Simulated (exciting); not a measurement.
# Core excitons at the F K edge of NaMgF3

Wanted: the near-edge spectrum and the bound core excitons at the F K edge of NaMgF3.

Calculated with exciting sodium; X-ray absorption, core-level Bethe-Salpeter equation, exchange and statically screened direct term, Tamm-Dancoff, all-electron LAPW+lo LDA.

**1. Set-up**

It takes space group Pm-3m (No. 221, cubic). The conventional cell has a = 3.951 Å, b = 3.951 Å, c = 3.951 Å, α = 90.00°, β = 90.00°, γ = 90.00°. Nearest to Mg lie 6 F at 1.98 Å. Nearest to Na lie 12 F at 2.79 Å. Nearest to F lie 2 Mg at 1.98 Å and 4 Na at 2.79 Å. Farther neighbours and most contacts between anions are not listed.

As a file:

```xyz
5
Lattice="3.9508 0.0000 0.0000 0.0000 3.9508 0.0000 0.0000 0.0000 3.9508" Properties=species:S:1:pos:R:3 pbc="T T T"
Mg    1.9754    1.9754    1.9754
Na    0.0000    0.0000    0.0000
F     0.0000    1.9754    1.9754
F     1.9754    0.0000    1.9754
F     1.9754    1.9754    0.0000
```

Differences between curves are given as r.m.s. difference over r.m.s. height.

**2. The self-consistent potential**

The species files are the program's own, with muffin-tin radii set in the input.

input.xml reads:

```
<input>
  <title>NaMgF3</title>
  <structure speciespath="." autormt="false" epslat="1.0e-5">
    <crystal>
      <basevect>7.4660036711 0.0000000000 0.0000000000</basevect>
      <basevect>0.0000000000 7.4660036711 0.0000000000</basevect>
      <basevect>0.0000000000 0.0000000000 7.4660036711</basevect>
    </crystal>
    <species speciesfile="Mg.xml" rmt="2.099">
      <atom coord="0.5000000000 0.5000000000 0.5000000000"/>
    </species>
    <species speciesfile="Na.xml" rmt="2.207">
      <atom coord="0.0000000000 0.0000000000 0.0000000000"/>
    </species>
    <species speciesfile="F.xml" rmt="1.522">
      <atom coord="0.0000000000 0.5000000000 0.5000000000"/>
      <atom coord="0.5000000000 0.0000000000 0.5000000000"/>
      <atom coord="0.5000000000 0.5000000000 0.0000000000"/>
    </species>
  </structure>
  <groundstate do="fromscratch" xctype="LDA_PW" ngridk="4 4 4" rgkmax="7" gmaxvr="14" nempty="8" swidth="0.001" maxscl="100" epsengy="1e-5"/>
</input>
```

Command:

```
OMP_NUM_THREADS=1 mpirun -n 2 exciting
```

The log of the run:

```text
EXCITING SODIUM started
********************************************************************************
* Ground-state run starting from atomic densities                              *
********************************************************************************
+ Starting initialization                                                      +
 Lattice vectors (cartesian) :
      7.4660036711      0.0000000000      0.0000000000
      0.0000000000      7.4660036711      0.0000000000
      0.0000000000      0.0000000000      7.4660036711
 Reciprocal lattice vectors (cartesian) :
      0.8415727589      0.0000000000      0.0000000000
      0.0000000000      0.8415727589      0.0000000000
      0.0000000000      0.0000000000      0.8415727589
 Unit cell volume                           :     416.1640845904
 Brillouin zone volume                      :       0.5960394533
 Species :    1 (Mg)
     parameters loaded from                 :    Mg.xml
     name                                   :    magnesium
     nuclear charge                         :     -12.00000000
     electronic charge                      :      12.00000000
     atomic mass                            :   44305.30463000
     muffin-tin radius                      :       2.09900000
     # of radial points in muffin-tin       :     300
     atomic positions (lattice) :
       1 :   0.00000000  0.00000000  0.00000000
 Species :    2 (Na)
     parameters loaded from                 :    Na.xml
     name                                   :    sodium
     nuclear charge                         :     -11.00000000
     electronic charge                      :      11.00000000
     atomic mass                            :   41907.78700000
     muffin-tin radius                      :       2.20700000
     # of radial points in muffin-tin       :     300
     atomic positions (lattice) :
       1 :   0.50000000  0.50000000  0.50000000
 Species :    3 (F)
     parameters loaded from                 :    F.xml
     name                                   :    fluorine
     nuclear charge                         :      -9.00000000
     electronic charge                      :       9.00000000
     atomic mass                            :   34631.97043000
     muffin-tin radius                      :       1.52200000
     # of radial points in muffin-tin       :     250
     atomic positions (lattice) :
       1 :   0.50000000  0.00000000  0.00000000
       2 :   0.00000000  0.50000000  0.00000000
       3 :   0.00000000  0.00000000  0.50000000
 Total number of atoms per unit cell        :       5
 Spin treatment                             :    spin-unpolarised
 Number of Bravais lattice symmetries       :      48
 Number of crystal symmetries               :      48
 k-point grid                               :       4    4    4
 Total number of k-points                   :      10
 k-point set is reduced with crystal symmetries
 R^MT_min * |G+k|_max (rgkmax)              :       7.00000000
 Species with R^MT_min                      :       3 (F)
 Maximum |G+k| for APW functions            :       4.59921156
 Maximum |G| for potential and density      :      14.00000000
 G-vector grid sizes                        :      36    36    36
 Total number of G-vectors                  :   19309
 Maximum angular momentum used for
     APW functions                          :       8
     computing H and O matrix elements      :       8
     potential and density                  :       8
     inner part of muffin-tin               :       2
 Total nuclear charge                       :     -50.00000000
 Total electronic charge                    :      50.00000000
 Total core charge                          :      10.00000000
 Total valence charge                       :      40.00000000
 Number of empty states                     :       8
 Total number of valence states             :      29
 Maximum Hamiltonian size                   :     723
 Maximum number of plane-waves              :     692
 Total number of local-orbitals             :      31
 Exchange-correlation type                  :       3
     Perdew-Wang, Phys. Rev. B 45, 13244 (1992)
 Smearing scheme                            :    Gaussian
 Smearing width                             :       0.00100000
 Using multisecant Broyden potential mixing
+ Ending initialization                                                        +
********************************************************************************
* Groundstate module started                                                   *
********************************************************************************
 Output level for this task is set to normal
+ Self-consistent loop started                                                 +
 Density and potential initialised from atomic data
+ SCF iteration number :    1                                                  +
 Total energy                               :      -665.76274532
 _______________________________________________________________
 Fermi energy                               :        -0.01242774
 Kinetic energy                             :       656.47155696
 Coulomb energy                             :     -1262.73552577
 Exchange energy                            :       -55.77727218
 Correlation energy                         :        -3.72150432
 DOS at Fermi energy (states/Ha/cell)       :         0.00000000
 Electron charges :
     core                                   :        10.00000000
     core leakage                           :         0.00000008
     valence                                :        40.00000000
     interstitial                           :         4.71031114
     charge in muffin-tin spheres :
                  atom     1    Mg          :        10.45964491
                  atom     2    Na          :         9.95253010
                  atom     3     F          :         8.29250462
                  atom     4     F          :         8.29250462
                  atom     5     F          :         8.29250462
     total charge in muffin-tins            :        45.28968886
     total charge                           :        50.00000000
 Estimated fundamental gap                  :         0.28874363
        valence-band maximum at   10      0.5000  0.5000  0.5000
     conduction-band minimum at    1      0.0000  0.0000  0.0000
[... further iterations ...]
| Convergence targets achieved. Performing final SCF iteration                 +
 Total energy                               :      -659.64820438
 _______________________________________________________________
 Fermi energy                               :         0.04283932
 Kinetic energy                             :       658.32117325
 Coulomb energy                             :     -1259.08715919
 Exchange energy                            :       -55.18478935
 Correlation energy                         :        -3.69742910
 DOS at Fermi energy (states/Ha/cell)       :         0.00000000
 Electron charges :
     core                                   :        10.00000000
     core leakage                           :         0.00000008
     valence                                :        40.00000000
     interstitial                           :         5.34297956
     charge in muffin-tin spheres :
                  atom     1    Mg          :        10.55681570
                  atom     2    Na          :         9.98530735
                  atom     3     F          :         8.03829913
                  atom     4     F          :         8.03829913
                  atom     5     F          :         8.03829913
     total charge in muffin-tins            :        44.65702044
     total charge                           :        50.00000000
 Estimated fundamental gap                  :         0.20698434
        valence-band maximum at   10      0.5000  0.5000  0.5000
     conduction-band minimum at    1      0.0000  0.0000  0.0000
+ Self-consistent loop stopped                                                 +
 STATE.OUT is written
********************************************************************************
* Groundstate module stopped                                                   *
********************************************************************************
 Total time spent (seconds)                 :       100.79
- CAUTION! Warnings have been written in file WARNING.OUT !                    -
| EXCITING SODIUM stopped                                                      =
```

The job ended after 1.7 min (2 MPI ranks of Arm Neoverse N1, shared host).

The warnings file holds hints only, no warning.

The mesh shows a gap of 5.63 eV. Core levels (Dirac, from the valence top):

```
atom  level  energy (eV)
  Mg  1s1/2      -1243.7
  Na  1s1/2      -1019.3
   F  1s1/2       -646.8
```

**3. A richer basis for the empty states**

Each species file gets more local orbitals, built from u and its energy derivative at 0.15 Ha and u at 0.9 Ha.

input.xml is that of step 2.

SPECIES.xml, added lines reads:

```
<lo l="L">  <!-- L = 0, 1, 2 -->
  <wf matchingOrder="0" trialEnergy="0.1500" searchE="false"/>
  <wf matchingOrder="1" trialEnergy="0.1500" searchE="false"/>
  <wf matchingOrder="0" trialEnergy="0.9000" searchE="false"/>
</lo>
```

Command:

```
OMP_NUM_THREADS=1 mpirun -n 2 exciting
```

The log of the run:

```text
EXCITING SODIUM started
********************************************************************************
* Ground-state run starting from atomic densities                              *
********************************************************************************
+ Starting initialization                                                      +
[... lattice and species ...]
 Spin treatment                             :    spin-unpolarised
 Number of Bravais lattice symmetries       :      48
[...]
+ Self-consistent loop stopped                                                 +
 STATE.OUT is written
********************************************************************************
* Groundstate module stopped                                                   *
********************************************************************************
 Total time spent (seconds)                 :       105.74
- CAUTION! Warnings have been written in file WARNING.OUT !                    -
| EXCITING SODIUM stopped                                                      =
[key lines of the parts left out:]
Total energy                               :      -659.64988786
Fermi energy                               :         0.04345422
```

Elapsed: 1.8 min, on 2 MPI ranks.

Against the first ground state the total energy moves by -9 meV an atom and the gap by -0.01 eV.

(Part 1 of 2 ends here.)

[Banner, clock and machine lines of the logs are left out without a mark of their own.]

[Logs are printed without paths, hosts, clocks, repeated set-up lines and the standing remarks that a program may print on its own settings, such as how far it seeks lower states.]

[Hosts, paths, dates, database ids (printed as entryN), source tags and the programs' standing remarks are cut or masked in the printed files.]
